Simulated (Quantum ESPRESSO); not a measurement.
# Core-hole calculation of the Cu K edge in CuS (F-43m), part 2 of 3

Aim: the near-edge shape at the Cu K edge of CuS (F-43m), and what the core hole does to it.

Quantum ESPRESSO 7.5; X-ray absorption near-edge structure, plane-wave PAW PBEsol, one-electron final states by a Lanczos continued fraction.

So far. Step 2 (The field without a hole): The mesh shows no gap, so the system is treated as a metal and the core electron is put at the Fermi level (neutral cell). Step 3 (Spectrum without a core hole, Cu atom 1): Main maxima below 30 eV (height): 0.4 eV (0.24), 8.2 eV (1.51), 12.6 eV (1.24), 22.4 eV (1.64) and 28.4 eV (1.49). A K edge sees empty p states on the absorber.

## 6. Supercell with XCH, Cu atom 1

Level of this step: plane-wave PAW DFT, PBEsol, scalar-relativistic, self-consistent field (Quantum ESPRESSO).

The holes are 6.3 Å apart. The excited electron is kept in the cell, where it fills the lowest empty states and screens the hole.

Contents of scf.in:

```
&control
   calculation='scf', prefix='x', pseudo_dir='../pp', outdir='tmp', tprnfor=.true.
/
&system
   ibrav=0, nat=12, ntyp=3, nbnd=64
   ecutwfc=60, ecutrho=340
   occupations='smearing', smearing='mv', degauss=0.015
/
&electrons
   conv_thr=1.2e-07, electron_maxstep=120
   mixing_beta=0.5
/
ATOMIC_SPECIES
Cu0 1.0 Cu.pbesol-dn-kjpaw-1sch.UPF
Cu 1.0 Cu.pbesol-dn-kjpaw.UPF
S 1.0 S.pbesol-nl-kjpaw.UPF
CELL_PARAMETERS angstrom
  -2.58003011 -2.58003011 -5.16006023
  -2.58003011 -2.58003011 5.16006023
  -5.16006023 2.58003011 -2.58003011
ATOMIC_POSITIONS crystal
Cu0  0.87500000 0.62500000 0.00000000
Cu   0.20833333 0.62500000 0.33333333
Cu   0.37500000 0.12500000 0.00000000
Cu   0.54166667 0.62500000 0.66666667
Cu   0.70833333 0.12500000 0.33333333
Cu   0.04166667 0.12500000 0.66666667
S    0.00000000 0.00000000 0.00000000
S    0.33333333 0.00000000 0.33333333
S    0.50000000 0.50000000 0.00000000
S    0.66666667 0.00000000 0.66666667
S    0.83333333 0.50000000 0.33333333
S    0.16666667 0.50000000 0.66666667
K_POINTS automatic
5 4 5 0 0 0
```

The run is started by

```console
$ OMP_NUM_THREADS=1 mpirun --oversubscribe --bind-to none -np 4 pw.x -nk 4 -in scf.in > scf.out
```

Output:

```text
     [... banner and references ...]
[banner, memory and clock lines left out]
using ibrav=0 with symmetry is DISCOURAGED, use correct ibrav instead

     G-vector sticks info

     bravais-lattice index     =            0
     lattice parameter (alat)  =      11.9426  a.u.
     unit-cell volume          =    1390.7599 (a.u.)^3
     number of atoms/cell      =           12
     number of atomic types    =            3
     number of electrons       =       103.00
     number of Kohn-Sham states=           64
     kinetic-energy cutoff     =      60.0000  Ry
     charge density cutoff     =     340.0000  Ry
     scf convergence threshold =      1.2E-07
     mixing beta               =       0.5000
     number of iterations used =            8  plain     mixing
     Exchange-correlation= SLA  PW   PSX  PSC
                           (   1   4  10   8   0   0   0)

     celldm(1)=  11.942610  celldm(2)=   0.000000  celldm(3)=   0.000000
     celldm(4)=   0.000000  celldm(5)=   0.000000  celldm(6)=   0.000000

     crystal axes: (cart. coord. in units of alat)
               a(1) = (  -0.408248  -0.408248  -0.816497 )
               a(2) = (  -0.408248  -0.408248   0.816497 )
               a(3) = (  -0.816497   0.408248  -0.408248 )

     reciprocal axes: (cart. coord. in units 2 pi/alat)
               b(1) = ( -0.204124 -1.020621 -0.612372 )
               b(2) = ( -0.612372 -0.612372  0.612372 )
               b(3) = ( -0.816497  0.816497  0.000000 )

     PseudoPot. #1 for Cu:     Pseudo is Projector augmented-wave + core cor, Zval = 12.0

     PseudoPot. #2 for Cu:     Pseudo is Projector augmented-wave + core cor, Zval = 11.0

[...]
iteration # 12     ecut=    60.00 Ry     beta= 0.50
     Davidson diagonalization with overlap
     ethr =  2.63E-10,  avg # of iterations =  2.8

     End of self-consistent calculation

          k =-0.0000 0.0000 0.0000 ( 10867 PWs)   bands (ev):

    -6.8903  -5.7477  -5.4759  -5.4574  -5.4564  -5.4484   0.1627   0.1657
     0.1935   0.2514   0.2601   1.2327   1.7320   2.0413   2.0691   2.1115
     2.3693   2.4447   2.6225   2.6778   2.9058   2.9533   3.0120   3.1962
[...]
6.4341   7.0687   7.0808   8.2153   8.2234   8.2261  10.3531  11.4650
    12.0435  12.3538  13.2333  13.2479  13.7226  13.9054  14.0369  14.0655

     [... bands of 32 further k-points ...]

     the Fermi energy is     7.0663 ev

!    total energy              =   -1660.06504336 Ry
     total all-electron energy =    -23964.925465 Ry
     estimated scf accuracy    <       0.00000012 Ry
     smearing contrib. (-TS)   =       0.00063356 Ry
     internal energy E=F+TS    =   -1660.06567692 Ry

     The total energy is F=E-TS. E is the sum of the following terms:
     one-electron contribution =    -349.59138295 Ry
     hartree contribution      =     283.76655254 Ry
     xc contribution           =    -297.98429809 Ry
     ewald contribution        =    -519.64113419 Ry
     one-center paw contrib.   =    -776.61541424 Ry

     convergence has been achieved in  12 iterations

     Forces acting on atoms (cartesian axes, Ry/au):

     atom    1 type  1   force =     0.00006300    0.00006300    0.00003597
     atom    2 type  2   force =    -0.00224072   -0.00287488    0.00213560
     atom    3 type  2   force =    -0.00121408   -0.00121408   -0.00380024
[...]
atom   11 type  3   force =    -0.01704364    0.01663381   -0.01625970
     atom   12 type  3   force =     0.01663381   -0.01704364   -0.01625970

     Total force =     0.058465     Total SCF correction =     0.000736

     XML data file, charge density, pseudopotentials, collected wavefunctions
```

It took 3.5 min on 4 MPI ranks of Arm Neoverse V1, shared host; peak memory 0.4 GiB.

Energy with the hole: -326059.422 eV, cores included.

## 7. Spectrum with XCH, Cu atom 1

The Lanczos recursion gives the spectrum without computing empty bands; each polarisation needs a run of its own on the full k mesh. xe0 is set between filled and empty states, and states below it are cut, here at the Fermi level, which holds the excited electron. The file of filecore holds the core orbital, taken from the hole-free data set.

Contents of xspectra.in:

```
&input_xspectra
   calculation='xanes_dipole', edge='K'
   prefix='x', outdir='tmp', xiabs=1, xe0=7.0663
   xonly_plot=.false., x_save_file='xanes.sav'
   xniter=3000, xcheck_conv=20, xerror=0.005
   xcoordcrys=.false., xepsilon(1)=1, xepsilon(2)=0, xepsilon(3)=0
/
&plot
   xnepoint=413, xemin=-10, xemax=45, terminator=.true., cut_occ_states=.true.
   xgamma=0.4
/
&pseudos
   filecore='../Cu.wfc'
/
&cut_occ
   cut_desmooth=0.1, cut_stepl=0.05, cut_stepu=0.05, cut_ierror=1e-5
/
5 4 5 0 0 0
```

xspectra_1.in, as its differences from xspectra.in of step 7:

```diff
@@ -5,3 +5,3 @@
    xniter=3000, xcheck_conv=20, xerror=0.005
-   xcoordcrys=.false., xepsilon(1)=1, xepsilon(2)=0, xepsilon(3)=0
+   xcoordcrys=.false., xepsilon(1)=0, xepsilon(2)=0, xepsilon(3)=1
 /
```

The run is started by

```console
$ OMP_NUM_THREADS=1 mpirun --oversubscribe --bind-to none -np 4 xspectra.x -nk 4 -in xspectra.in > xspectra.out
```

Output:

```text
     [... banner and references ...]
Reading input_file

     calculation: xanes_dipole

     xepsilon  [cartesian coordinates]:   1.000000   0.000000   0.000000

     xonly_plot: FALSE
        => complete calculation: Lanczos + spectrum plot

     filecore (core-wavefunction file): ../Cu.wfc

     main plot parameters:
        cut_occ_states: TRUE
        gamma_mode:  constant
        -> using xgamma [eV]:  0.40
        xemin [eV]: -10.00
        xemax [eV]:  45.00
        xnepoint:  413
        xe0 [eV]:   7.066300 (energy zero read in input file)

     WARNING: variable ef_r is obsolete

                      Reading SCF save directory: x.save

     tmp/x.save/

     Exchange-correlation= PBESOL
                           (   1   4  10   8   0   0   0)

     G-vector sticks info

                           Getting the Fermi energy

     From SCF save directory:
        ehomo [eV]:    7.4138 (highest occupied level)
        elumo [eV]:    7.4329 (lowest occupied level)
        ef    [eV]:    7.4138

     -> ef (in eV) will be written in x_save_file

                           Energy zero of the spectrum

     -> ef will NOT be used as energy zero of the spectrum
       (because xe0 read in input file)

     G-vector sticks info

     bravais-lattice index     =            0
     lattice parameter (alat)  =      11.9426  a.u.
     unit-cell volume          =    1390.7599 (a.u.)^3
     number of atoms/cell      =           12
     number of atomic types    =            3
     number of electrons       =       103.00
     number of Kohn-Sham states=           64
     kinetic-energy cutoff     =      60.0000  Ry
     charge density cutoff     =     340.0000  Ry
     Exchange-correlation= PBESOL
                           (   1   4  10   8   0   0   0)

     celldm(1)=  11.942610  celldm(2)=   0.000000  celldm(3)=   0.000000
     celldm(4)=   0.000000  celldm(5)=   0.000000  celldm(6)=   0.000000

     crystal axes: (cart. coord. in units of alat)
               a(1) = (  -0.408248  -0.408248  -0.816497 )
               a(2) = (  -0.408248  -0.408248   0.816497 )
               a(3) = (  -0.816497   0.408248  -0.408248 )

     reciprocal axes: (cart. coord. in units 2 pi/alat)
               b(1) = ( -0.204124 -1.020621 -0.612372 )
               b(2) = ( -0.612372 -0.612372  0.612372 )
               b(3) = ( -0.816497  0.816497  0.000000 )

     PseudoPot. #1 for Cu:     Pseudo is Projector augmented-wave + core cor, Zval = 12.0

     PseudoPot. #2 for Cu:     Pseudo is Projector augmented-wave + core cor, Zval = 11.0

     ../pp/S.pbesol-nl-kjpaw.UPF
     Pseudo is Projector augmented-wave + core cor, Zval =  6.0
     Shape of augmentation charge: PSQ
     Using radial grid of 1151 points,  4 beta functions with:
                l(1) =   0
                l(2) =   0
                l(3) =   1
                l(4) =   1
     Q(r) pseudized with 0 coefficients

     atomic species   valence    mass     pseudopotential
     Cu0              12.00     1.00000     Cu( 1.00)
     Cu               11.00     1.00000     Cu( 1.00)
     S                 6.00     1.00000     S ( 1.00)

      2 Sym. Ops. (no inversion) found

   Cartesian axes

     site n.     atom                  positions (alat units)
         1        Cu0    tau(   1) = (  -0.6123724  -0.6123724  -0.2041241  )
         2        Cu     tau(   2) = (  -0.6123724  -0.2041241   0.2041241  )
         3        Cu     tau(   3) = (  -0.2041241  -0.2041241  -0.2041241  )
         4        Cu     tau(   4) = (  -1.0206207  -0.2041241  -0.2041241  )
         5        Cu     tau(   5) = (  -0.6123724  -0.2041241  -0.6123724  )
         6        Cu     tau(   6) = (  -0.6123724   0.2041241  -0.2041241  )
         7        S      tau(   7) = (  -0.0000000   0.0000000   0.0000000  )
         8        S      tau(   8) = (  -0.4082483   0.0000000  -0.4082483  )
         9        S      tau(   9) = (  -0.4082483  -0.4082483   0.0000000  )
        10        S      tau(  10) = (  -0.8164966   0.0000000  -0.8164966  )
        11        S      tau(  11) = (  -0.8164966  -0.4082483  -0.4082483  )
        12        S      tau(  12) = (  -0.8164966   0.0000000  -0.0000000  )

     number of k points=   100  Marzari-Vanderbilt smearing, width (Ry)=  0.0150

     Number of k-points >= 100: set verbosity='high' to print them.

     Dense  grid:   147129 G-vectors     FFT dimensions: (  72,  72,  72)

     Smooth grid:    87119 G-vectors     FFT dimensions: (  60,  60,  60)

     The potential is recalculated from file :
     tmp/x.save/charge-density

     Starting wfcs are   78 atomic wfcs
     Checking if some PAW data can be deallocated...

               Reading core wavefunction file for the absorbing atom

     ../Cu.wfc successfully read

                              Attributing the PAW radii
                     for the absorbing atom [units: Bohr radius]

        PAW proj 1: r_paw(l= 0)= 3.15  (1.5*r_cut)
        PAW proj 2: r_paw(l= 0)= 3.15  (1.5*r_cut)
        PAW proj 3: r_paw(l= 1)= 3.15  (1.5*r_cut)
        PAW proj 4: r_paw(l= 1)= 3.15  (1.5*r_cut)
        PAW proj 5: r_paw(l= 2)= 2.70  (1.5*r_cut)
        PAW proj 6: r_paw(l= 2)= 2.70  (1.5*r_cut)

        NB: The calculation will not necessary use all these r_paw values.
            - For a edge in the electric-dipole approximation,
              only the r_paw(l=1) values are used.
            - For a K edge in the electric-quadrupole approximation,
              only the r_paw(l=2) values are used.

            - For a L2 or L3 edge in the electric-quadrupole approximation,

              all projectors (s, p and d) are used.

                          Starting XANES calculation
                     in the electric dipole approximation

     Method of calculation based on the Lanczos recursion algorithm
        - STEP 1: Construction of a kpoint-dependent Lanczos basis,
          in which the Hamiltonian is tridiagonal (each 'iter'
          corresponds to the calculation of one more Lanczos vector)
        - STEP 2: Calculation of the cross-section as a continued fraction
          averaged over the k-points.

     ... Begin STEP 1 ...

        Radial transition matrix element(s) used in the calculation of the
        initial vector of the Lanczos basis (|tilde{phi}_abs> normalized)
        | For PAW proj. (l=1) #1: radial matrix element =   0.003701586
        | For PAW proj. (l=1) #2: radial matrix element =   0.007022561

NB: the    25 k-point are not all listed below because npool=  4
        |-------------------------------------------------------------
        ! k-point #     1:  (-0.0000,  0.0000,  0.0000),  0.0200,   1
        |-------------------------------------------------------------
 okvan= T
        |   Norm of the initial Lanczos vector: 0.51836680E-02
        |   Estimated error at iter     20:   1.01003375
        |   Estimated error at iter     40:   0.20705993
        |   Estimated error at iter     60:   0.22170951
        |   Estimated error at iter     80:   0.18587164
        |   Estimated error at iter    100:   0.13967442
[...]
!   => CONVERGED at iter    440 with error=  0.00379129
        |-------------------------------------------------------------
        ! k-point #     2:  (-0.1633,  0.1633,  0.0000),  0.0200,   1
        |-------------------------------------------------------------
 okvan= T
        |   Norm of the initial Lanczos vector: 0.51836736E-02
[...]
!   => CONVERGED at iter    600 with error=  0.00361355
        |-------------------------------------------------------------
     [... 22 further k-points ...]
        ! k-point #    25:  (-0.6940,  0.4491, -0.1225),  0.0200,   1
        |-------------------------------------------------------------
 okvan= T
        |   Norm of the initial Lanczos vector: 0.51836734E-02
[...]
|   Estimated error at iter    440:   0.01668785
        |   Estimated error at iter    460:   0.01293582
        |   Estimated error at iter    480:   0.00730696
        !   => CONVERGED at iter    500 with error=  0.00288634

     Results of STEP 1 successfully written in x_save_file
     x_save_file name:
     ->  xanes.sav
     x_save_file version:  2

     ... End STEP 1 ...

     ... Begin STEP 2 ...

     The spectrum is calculated using the following parameters:
        xe0 [eV]:    7.0663
        the occupied states are elimintate from the spectrum
        xemin [eV]: -10.00
        xemax [eV]:  45.00
        xnepoint:  413
        constant broadening parameter [eV]:    0.400
        Core level energy [eV]:  -8979.
         (from electron binding energy of neutral atoms in X-ray data booklet)

     Cross-section successfully written in xanes.dat

     ... End STEP 2 ...

                                END JOB XSpectra
```

Wall time 5.8 min (4 MPI ranks); peak memory 0.25 GiB.

The Cu K spectrum, Cu atom 1, excited-electron core hole (neutral cell) (energy from the energy zero of the input (xe0, at the border of filled and empty states); intensity scaled to a mean of 1 over the first 20 eV; folded afterwards to Lorentzian half width 0.78 eV up to 4 eV, rising linearly to 1.75 eV at 25 eV; the points at xe0, where the cut of filled states can leave a spike, are interpolated):

| E (eV) | intensity |
| --- | --- |
| -2.00 | 0.07 |
| -1.25 | 0.09 |
| -0.50 | 0.12 |
| 0.25 | 0.16 |
| 1.00 | 0.16 |
| 1.75 | 0.16 |
| 2.50 | 0.20 |
| 3.25 | 0.28 |
| 4.00 | 0.47 |
| 4.75 | 0.76 |
| 5.50 | 0.96 |
| 6.25 | 1.13 |
| 7.00 | 1.38 |
| 7.75 | 1.55 |
| 8.50 | 1.39 |
| 9.25 | 1.17 |
| 10.00 | 1.05 |
| 10.75 | 1.01 |
| 11.50 | 1.09 |
| 12.25 | 1.19 |
| 13.00 | 1.20 |
| 13.75 | 1.19 |
| 14.50 | 1.19 |
| 15.25 | 1.22 |
| 16.00 | 1.29 |
| 16.75 | 1.34 |
| 17.50 | 1.36 |
| 18.25 | 1.35 |
| 19.00 | 1.35 |
| 19.75 | 1.41 |
| 20.50 | 1.46 |
| 21.25 | 1.49 |
| 22.00 | 1.48 |
| 22.75 | 1.46 |
| 23.50 | 1.41 |
| 24.25 | 1.37 |
| 25.00 | 1.33 |
| 25.75 | 1.31 |
| 26.50 | 1.30 |
| 27.25 | 1.31 |
| 28.00 | 1.32 |
| 28.75 | 1.32 |
| 29.50 | 1.32 |
| 30.25 | 1.34 |
| 31.00 | 1.39 |
| 31.75 | 1.45 |

Main maxima below 30 eV (height): 7.8 eV (1.55) and 21.4 eV (1.49). 

The total-energy difference is 9005.03 eV. One term is added: -29.93 eV, since the hole is spin-paired here and a spin-polarised one costs that much less in the free atom (computed apart). The photon energy is then 8975.10 eV. The tabulated edge of the element is 8979 eV. The functional leaves an error in such absolute values: in the free atom PBEsol prices this hole 8.5 eV below PBE (computed apart), and PBE is itself good to a few eV.

## 8. Quadrupole spectrum with XCH, Cu atom 1

Pre-edge features of transition metals can come from s→d transitions, which the dipole operator misses, so the quadrupole term is computed on the same field.

Changed against the first core-hole run: operator from dipole to quadrupole.

Contents of xspectra.in:

```
&input_xspectra
   calculation='xanes_quadrupole', edge='K'
   prefix='x', outdir='tmp', xiabs=1, xe0=7.0663
   xonly_plot=.false., x_save_file='xanes.sav'
   xniter=3000, xcheck_conv=20, xerror=0.005
   xcoordcrys=.false., xepsilon(1)=1, xepsilon(2)=0, xepsilon(3)=0
   xkvec(1)=0, xkvec(2)=1, xkvec(3)=0
/
&plot
   xnepoint=226, xemin=-8, xemax=22, terminator=.true., cut_occ_states=.true.
   xgamma=0.4
/
&pseudos
   filecore='../Cu.wfc'
/
&cut_occ
   cut_desmooth=0.1, cut_stepl=0.05, cut_stepu=0.05, cut_ierror=1e-5
/
5 4 5 0 0 0
```

Output:

```text
     [... banner and references ...]
Reading input_file

     calculation: xanes_qyadrupole

     xepsilon  [cartesian coordinates]:   1.000000   0.000000   0.000000

     xonly_plot: FALSE
        => complete calculation: Lanczos + spectrum plot

     filecore (core-wavefunction file): ../Cu.wfc

     main plot parameters:
        cut_occ_states: TRUE
        gamma_mode:  constant
        -> using xgamma [eV]:  0.40
        xemin [eV]:  -8.00
        xemax [eV]:  22.00
        xnepoint:  226
        xe0 [eV]:   7.066300 (energy zero read in input file)

[...]
Results of STEP 1 successfully written in x_save_file
     x_save_file name:
     ->  xanes.sav
     x_save_file version:  2

     ... End STEP 1 ...

     ... Begin STEP 2 ...

     The spectrum is calculated using the following parameters:
        xe0 [eV]:    7.0663
        the occupied states are elimintate from the spectrum
        xemin [eV]:  -8.00
        xemax [eV]:  22.00
        xnepoint:  226
        constant broadening parameter [eV]:    0.400
        Core level energy [eV]:  -8979.
         (from electron binding energy of neutral atoms in X-ray data booklet)

     Cross-section successfully written in xanes.dat

     ... End STEP 2 ...

                                END JOB XSpectra
```

Wall time 3.7 min (4 MPI ranks); peak memory 0.25 GiB.

Dipole and quadrupole parts on one scale (eps x, k y):

| E (eV) | dipole | quadrupole × 20 |
| --- | --- | --- |
| -3.0 | 0.06 | 0.00 |
| -2.0 | 0.07 | 0.00 |
| -1.0 | 0.10 | 0.00 |
| 0.0 | 0.15 | 0.02 |
| 1.0 | 0.16 | 0.02 |
| 2.0 | 0.17 | 0.00 |
| 3.0 | 0.25 | 0.00 |
| 4.0 | 0.47 | 0.01 |
| 5.0 | 0.85 | 0.03 |
| 6.0 | 1.07 | 0.03 |
| 7.0 | 1.38 | 0.03 |
| 8.0 | 1.52 | 0.02 |
| 9.0 | 1.24 | 0.02 |
| 10.0 | 1.05 | 0.03 |
| 11.0 | 1.03 | 0.02 |
| 12.0 | 1.16 | 0.02 |
| 13.0 | 1.20 | 0.02 |
| 14.0 | 1.19 | 0.03 |
| 15.0 | 1.21 | 0.02 |
| 16.0 | 1.29 | 0.03 |
| 17.0 | 1.35 | 0.03 |
| 18.0 | 1.36 | 0.03 |
| 19.0 | 1.35 | 0.02 |
| 20.0 | 1.43 | 0.02 |
| 21.0 | 1.48 | 0.02 |
| 22.0 | 1.48 | 0.02 |

(Continued in part 3 of 3.)

[Banner, clock and machine lines of the logs are left out without a mark of their own.]

[Logs are printed without paths, hosts, clocks, repeated set-up lines and the standing remarks that a program may print on its own settings, such as how far it seeks lower states.]

[Hosts, paths, dates, database ids (printed as entryN), source tags and the programs' standing remarks are cut or masked in the printed files.]

[Lists of maxima count a maximum above −3 eV only where it reaches 4 % of the highest in the window and stands out from its surroundings by 2 % of it (1.5 % where it reaches 55 %); shoulders and weaker maxima are passed over, and of the rest the first, up to two pre-edge ones and the few strongest are named.]
